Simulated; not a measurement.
# CCH3 on Nb(110), longbridge start, 2x2 cell: work function, bands and core levels, part 2 of 5

What would XPS and UPS show for CCH3 on Nb(110), longbridge start, 2x2 cell?

DFT, PBE, plane-wave PAW, default files, scalar-relativistic.

So far, work function, upper face (eV): step 2 (the clean face) 4.48.

### Step 3. Relaxing the atoms

System of this step: Nb16H3C2. The cell holds 21 atoms: 3 H, 2 C and 16 Nb. Cell: a = 6.620 Å, b = 5.733 Å, c = 24.902 Å, α = 90.0°, β = 90.0°, γ = 54.7°. It derives from Nb. How the cell was made: adsorbate; added: CCH3; site: longbridge; coverage 0.25 monolayer; cell: 2x2; on one face. Regions: ad, 5 atoms (3 H and 2 C); L1, 4 atoms (4 Nb); L2, 4 atoms (4 Nb); L3, 4 atoms (4 Nb); rest, 4 atoms (4 Nb). Vacuum lies along c.

The cut or typed positions aren't at rest, and spectra shift with geometry, so the relaxation comes first. 8 atoms are held to stand for the bulk. A dipole correction cancels the field between unlike faces.

The input, input.yaml:

```yaml
crystal:
  lattice:
    - [6.62, 0.0, 0.0]
    - [3.31, 4.6810468915, 0.0]
    - [0.0, 0.0, 24.9015703372]
  atoms:
    - { symbol: H, position: [0.408091479, 0.0, 0.698814175] }
    - { symbol: H, position: [0.08073376, 0.190128409, 0.698814175] }
    - { symbol: H, position: [0.270590153, 0.809871591, 0.698814175] }
    - { symbol: C, position: [0.250397037, 0.0, 0.683554093] }
    - { symbol: C, position: [0.251383675, 0.0, 0.623316928] }
    - { symbol: Nb, position: [0.0, 0.0, 0.583158819] }
    - { symbol: Nb, position: [0.5, 0.0, 0.583158819] }
    - { symbol: Nb, position: [0.0, 0.5, 0.583158819] }
    - { symbol: Nb, position: [0.5, 0.5, 0.583158819] }
    - { symbol: Nb, position: [0.75, 0.5, 0.489167821] }
    - { symbol: Nb, position: [0.25, 0.5, 0.489167821] }
    - { symbol: Nb, position: [0.75, 0.0, 0.489167821] }
    - { symbol: Nb, position: [0.25, 0.0, 0.489167821] }
    - { symbol: Nb, position: [0.0, 0.0, 0.395176823] }
    - { symbol: Nb, position: [0.5, 0.0, 0.395176823] }
    - { symbol: Nb, position: [0.0, 0.5, 0.395176823] }
    - { symbol: Nb, position: [0.5, 0.5, 0.395176823] }
    - { symbol: Nb, position: [0.75, 0.5, 0.301185825] }
    - { symbol: Nb, position: [0.25, 0.5, 0.301185825] }
    - { symbol: Nb, position: [0.75, 0.0, 0.301185825] }
    - { symbol: Nb, position: [0.25, 0.0, 0.301185825] }
kpoints:
  mp_grid: { grid: [6, 6, 1] }
scf:
  occupations: { method: fermi_dirac, width: 0.05 }
  n_extra_bands: 16
hamiltonian:
  xc: pbe
  pseudopotentials: { kind: paw }
output:
  forces: true
  write_potential: true
  volumetric_format: []
efield:
  axis: 3
  dipole_correction: true
relax:
  f_tol: 0.03
  max_steps: 45
  constraints: [{ sites: [13, 14, 15, 16, 17, 18, 19, 20] }]
```

Run with:

```sh
> dft run input.yaml --threads 8 --pin off --max-ram 20480MiB --backend cpu --events-out ev --progress --plain --runs-dir out
```

Numbers of over 12 decimals in the logs are rounded to 6 here.

The program printed:

```text
[...]
Crystal: 21 atoms, lattice volume = 771.663 Å³
Basis set: ecut = 420 eV, 15131 PW (Γ), exchange–correlation on 90×80×360 points (8 copies of the dense FFT grid, shifted against one another)
Bands: 126, of which v1, the nominal top of the filled ones, is band 110 counted from 1 (109 counted from 0)
Symmetry: 1 space group operations
[...]
k-points: 20 of 36 (time reversal used)
[...]
SCF iter   1: F=—  HF=-73378.654031 eV  |F-HF|=—  |Δ(HF+E_count)|=         —  Δρ=9.74e-3  dr2=1.29e1  ethr=1.77e-3  p=0.114 e·Å  D=2.68e-2 V/Å  ΔV_dip=-0.67 eV  dr2_dipole=3.63e-1  V_vac-E_F(+/−)=4.23/4.89 eV  ⟨swp⟩=8.6  Hψ=11280  notcnv=0  defer=4
[...]
SCF iter   7: F=-73378.231530 eV  HF=-73378.231532 eV  |F-HF|=1.97e-6  |Δ(HF+E_count)|=   2.78e-6  Δρ=9.53e-6  dr2=3.34e-6  ethr=1.03e-8  p=0.139 e·Å  D=3.27e-2 V/Å  ΔV_dip=-0.81 eV  dr2_dipole=1.21e-8  V_vac-E_F(+/−)=3.70/4.51 eV  ⟨swp⟩=13.6  Hψ=22668  notcnv=0
SCF 1 converged in 7 iterations: F = -73378.231530 eV  dr2 = 3.34e-6
[...]
relax step   1: F+E_penalty+E_count = -73378.23152983 eV  Δ(F+E_penalty+E_count) = +0.000e0 eV  max|allowed force component| = 3.012e0 eV/Å  Δτ_max = 0.0000 Å  (7 SCF iters, dr2 threshold 2.25e-5 eV, accepted)
[...]
SCF iter   6: F=-73378.850495 eV  HF=-73378.850498 eV  |F-HF|=3.33e-6  |Δ(HF+E_count)|=   4.51e-5  Δρ=3.63e-5  dr2=1.76e-5  ethr=4.57e-8  p=0.124 e·Å  D=2.91e-2 V/Å  ΔV_dip=-0.72 eV  dr2_dipole=1.08e-9  V_vac-E_F(+/−)=3.81/4.53 eV  ⟨swp⟩=12.4  Hψ=25417  notcnv=0
WARN: efield: at this solve's end the planar-averaged density reaches 1.25e-5 e/Å³ inside the ramp window [0.9098, 0.0902] (bound 1e-5 e/Å³), and -2.64e-6 e/Å³ on another of its planes; by the running means of the window's planes the mean density over a ramp is at most 1.11e-5 e/Å³, which is held to the bound (the quickstart, § The vacuum guard, A window that rings); the window's nearer edge stands 5.15 Å from this s [...]
SCF 2 converged in 6 iterations: F = -73378.850495 eV  dr2 = 1.76e-5
[...]
relax step   2: F+E_penalty+E_count = -73378.85049464 eV  Δ(F+E_penalty+E_count) = -6.190e-1 eV  max|allowed force component| = 1.061e0 eV/Å  Δτ_max = 0.1955 Å  (6 SCF iters, dr2 threshold 1.00e-4 eV, accepted)
[...]
SCF iter   6: F=-73379.037763 eV  HF=-73379.037767 eV  |F-HF|=4.59e-6  |Δ(HF+E_count)|=   7.49e-6  Δρ=2.59e-5  dr2=1.22e-5  ethr=3.21e-8  p=0.108 e·Å  D=2.54e-2 V/Å  ΔV_dip=-0.63 eV  dr2_dipole=2.57e-8  V_vac-E_F(+/−)=3.90/4.54 eV  ⟨swp⟩=13.7  Hψ=25815  notcnv=0
SCF 3 converged in 6 iterations: F = -73379.037763 eV  dr2 = 1.22e-5
relax step   3: F+E_penalty+E_count = -73379.03776278 eV  Δ(F+E_penalty+E_count) = -1.873e-1 eV  max|allowed force component| = 3.276e-1 eV/Å  Δτ_max = 0.1594 Å  (6 SCF iters, dr2 threshold 7.04e-5 eV, accepted)
[...]
relax step   4: F+E_penalty+E_count = -73379.05709021 eV  Δ(F+E_penalty+E_count) = -1.933e-2 eV  max|allowed force component| = 2.558e-1 eV/Å  Δτ_max = 0.0933 Å  (6 SCF iters, dr2 threshold 1.02e-5 eV, accepted)
[...]
relax step   5: F+E_penalty+E_count = -73379.06300314 eV  Δ(F+E_penalty+E_count) = -5.913e-3 eV  max|allowed force component| = 9.787e-2 eV/Å  Δτ_max = 0.0315 Å  (5 SCF iters, dr2 threshold 6.23e-6 eV, accepted)
[...]
relax step   6: F+E_penalty+E_count = -73379.06346834 eV  Δ(F+E_penalty+E_count) = -4.652e-4 eV  max|allowed force component| = 1.263e-2 eV/Å  Δτ_max = 0.0252 Å  (5 SCF iters, dr2 threshold 1.40e-6 eV, accepted)
[...]
SCF iter   3: F=-73379.063469 eV  HF=-73379.063469 eV  |F-HF|=4.47e-9  |Δ(HF+E_count)|=   1.11e-8  Δρ=1.13e-6  dr2=2.73e-8  ethr=4.57e-11  p=0.107 e·Å  D=2.51e-2 V/Å  ΔV_dip=-0.63 eV  dr2_dipole=1.52e-10  V_vac-E_F(+/−)=3.91/4.53 eV  ⟨swp⟩=11.2  Hψ=18557  notcnv=0
[...]
SCF 7 converged in 3 iterations: F = -73379.063469 eV  dr2 = 2.73e-8
relax step   7: F+E_penalty+E_count = -73379.06346852 eV  Δ(F+E_penalty+E_count) = -1.785e-7 eV  max|allowed force component| = 1.263e-2 eV/Å  Δτ_max = 0.0000 Å  (3 SCF iters, accepted)
NSCF: frozen V_eff on 20 k-points
[...]
SCF converged after 3 iterations
Free energy (F): -73379.063469 eV
[...]
Internal energy: -73378.891940 eV  (E = F + TS)
E sigma→0 (E₀):  -73378.977704 eV
Entropy (-TS):   -0.171528 eV (-8.168 meV/atom)
Fermi energy:    4.479963 eV
Dipole field:    D = 0.025141 V/Å  (p = 0.107215 e·Å, saw-weighted, corrected)
Work function:   Φ+ = 3.9067 eV   Φ− = 4.5326 eV
[...]
Vacuum region:   at the solve's end the planar-averaged density reaches 1.03e-5 e/Å³ inside the ramp window [0.9098, 0.0902] (bound 1e-5 e/Å³), and -1.18e-6 e/Å³ on another of its planes
[...]
--- Forces (eV/Å), atoms counted from 1 ---
  atom   1  H      0.00581250    -0.00002229     0.00906063
  atom   2  H      0.00408687    -0.00358361     0.00746974
  atom   3  H      0.00411096     0.00357968     0.00739585
  atom   4  C     -0.00819751     0.00004931     0.00237052
  atom   5  C      0.00225687     0.00000038    -0.00995122
  atom   6  Nb     0.00481937    -0.00030345    -0.00460780
  atom   7  Nb    -0.00252146    -0.00031492    -0.01262737
  atom   8  Nb    -0.00316958     0.00098738     0.00259899
  atom   9  Nb    -0.00312657    -0.00118328     0.00269719
  atom  10  Nb     0.00321766     0.00259251    -0.00320126
  atom  11  Nb     0.00322480    -0.00137489    -0.00317932
  atom  12  Nb    -0.00088336     0.00040572    -0.00140960
  atom  13  Nb    -0.00045825     0.00049388    -0.00445594
  atom  14  Nb    -0.00209363    -0.00033459    -0.49751711
  atom  15  Nb    -0.01869963    -0.00034001    -0.50515806
  atom  16  Nb    -0.00209675    -0.01295600    -0.29821086
  atom  17  Nb    -0.00208906     0.01223878    -0.29830308
  atom  18  Nb     0.00509739    -0.00874483     0.38847804
  atom  19  Nb     0.00517629     0.00875632     0.38848050
  atom  20  Nb     0.00012109     0.00002637     0.37499142
  atom  21  Nb     0.00537876     0.00001847     0.45519557
  max |Σ_I F_I| component: 1.17e-4 eV/Å
--- Band table (eV; the first three rows and the last of 20) ---
  k-point 0: bands = [... 106 lower, 4.6386, 4.7057, 4.8624, 4.9440, 4.9760, 5.2748, 5.3183, 6.0993, ... 12 higher]
  k-point 1: bands = [... 106 lower, 4.6003, 4.7044, 4.7491, 4.7934, 4.8810, 4.9584, 5.1875, 5.3956, ... 12 higher]
  k-point 2: bands = [... 106 lower, 4.3895, 4.4322, 4.4859, 4.6288, 4.6827, 4.6982, 4.8316, 4.9201, ... 12 higher]
  k-point 19: bands = [... 106 lower, 4.0718, 4.1321, 4.1405, 4.1787, 4.2060, 4.3366, 4.6200, 4.6944, ... 12 higher]
--- Relaxed structure (7 steps of the walk, 7 accepted, 0 SCFs on fresh bases) ---
  F+E_penalty+E_count = -73379.06346852 eV   max|allowed force component| = 1.263e-2 eV/Å
  atoms:
    - { symbol: H, position: [0.429298, -6.953679318474622e-5, 0.707019] }
    - { symbol: H, position: [0.103252, 0.189326, 0.711835] }
    - { symbol: H, position: [0.292378, 0.810832, 0.711844] }
    - { symbol: C, position: [0.270057, 2.1550447457403136e-5, 0.693760] }
    - { symbol: C, position: [0.248635, 5.275124646762798e-6, 0.633050] }
    - { symbol: Nb, position: [-0.0050951, -1.737629718847782e-5, 0.581427] }
    - { symbol: Nb, position: [0.502951, -1.7999097167465773e-5, 0.580855] }
    - { symbol: Nb, position: [0.011570, 0.474490, 0.581277] }
    - { symbol: Nb, position: [0.486075, 0.525477, 0.581275] }
    - { symbol: Nb, position: [0.749883, 0.499474, 0.489711] }
    - { symbol: Nb, position: [0.249396, 0.500450, 0.489711] }
    - { symbol: Nb, position: [0.749100, -3.8732273098953995e-5, 0.488916] }
    - { symbol: Nb, position: [0.249826, -3.5708971259523415e-5, 0.488642] }
    - { symbol: Nb, position: [0.0, 0.0, 0.395176823] }
    - { symbol: Nb, position: [0.500000, 0.0, 0.395176823] }
    - { symbol: Nb, position: [5.551115123125783e-17, 0.5, 0.395176823] }
    - { symbol: Nb, position: [0.500000, 0.5, 0.395176823] }
    - { symbol: Nb, position: [0.750000, 0.5, 0.301185825] }
    - { symbol: Nb, position: [0.250000, 0.5, 0.301185825] }
    - { symbol: Nb, position: [0.750000, 0.0, 0.301185825] }
    - { symbol: Nb, position: [0.250000, 0.0, 0.301185825] }
```

Elapsed: 49 s, on 8 threads of AMD EPYC 9R45, shared host; peak memory 4.2 GiB.

Relaxation path:

```tsv
step	energy less that of the first step (eV)	largest force component (eV/Å)
1	0.0000	3.0121
2	-0.6190	1.0613
3	-0.8062	0.3276
4	-0.8256	0.2558
5	-0.8315	0.0979
6	-0.8319	0.0126
7	-0.8319	0.0126
```

The atoms that moved most (Å):

```tsv
atom	dx	dy	dz	length
H3	0.147	0.004	0.324	0.356
H2	0.146	-0.004	0.324	0.356
C4	0.130	0.000	0.254	0.286
H1	0.140	0.000	0.204	0.248
C5	-0.018	0.000	0.242	0.243
Nb8	-0.008	-0.119	-0.047	0.129
Nb9	-0.008	0.119	-0.047	0.128
Nb7	0.019	0.000	-0.057	0.061
```

The relaxed structure:

```cif
data_structure
_symmetry_space_group_name_H-M 'P 1'
_symmetry_Int_Tables_number 1
_cell_length_a 6.6200
_cell_length_b 5.7331
_cell_length_c 24.9016
_cell_angle_alpha 90.000
_cell_angle_beta 90.000
_cell_angle_gamma 54.736
_cell_volume 771.66
loop_
_atom_site_label
_atom_site_type_symbol
_atom_site_fract_x
_atom_site_fract_y
_atom_site_fract_z
_atom_site_occupancy
H1 H 0.42930 0.99993 0.70702 1
H2 H 0.10325 0.18933 0.71184 1
H3 H 0.29238 0.81083 0.71184 1
C4 C 0.27006 0.00002 0.69376 1
C5 C 0.24863 0.00001 0.63305 1
Nb6 Nb 0.99490 0.99998 0.58143 1
Nb7 Nb 0.50295 0.99998 0.58085 1
Nb8 Nb 0.01157 0.47449 0.58128 1
Nb9 Nb 0.48607 0.52548 0.58128 1
Nb10 Nb 0.74988 0.49947 0.48971 1
Nb11 Nb 0.24940 0.50045 0.48971 1
Nb12 Nb 0.74910 0.99996 0.48892 1
Nb13 Nb 0.24983 0.99996 0.48864 1
Nb14 Nb 0.00000 0.00000 0.39518 1
Nb15 Nb 0.50000 0.00000 0.39518 1
Nb16 Nb 0.00000 0.50000 0.39518 1
Nb17 Nb 0.50000 0.50000 0.39518 1
Nb18 Nb 0.75000 0.50000 0.30119 1
Nb19 Nb 0.25000 0.50000 0.30119 1
Nb20 Nb 0.75000 0.00000 0.30119 1
Nb21 Nb 0.25000 0.00000 0.30119 1
```

Numbers from this step:

```
free energy               : -73379.0635 eV
energy at zero smearing   : -73378.9777 eV
smearing term TS          : 0.1715 eV
Fermi energy              : 4.480 eV
symmetry operations       : 1
work function, upper face : 3.907 eV
work function, lower face : 4.533 eV
```

The relaxation ends 40 meV an atom lower, with a largest force component of 0.013 eV/Å on the free atoms. Between step 2 and this run (21 atoms) the value for the work function, upper face moves from 4.48 eV to 3.91 eV (-13 %).

(Continued in part 3 of 5.)

[Logs are printed without paths, hosts, clocks, repeated set-up lines and the standing remarks that a program may print on its own settings, such as how far it seeks lower states.]

[Hosts, paths, dates, database ids (printed as entryN), source tags and the programs' standing remarks are cut or masked in the printed files.]

[Maps of the electrostatic potential energy from the program leave out the sawtooth potential of an applied field or a dipole correction, so their vacuum need not be flat; work functions include it.]
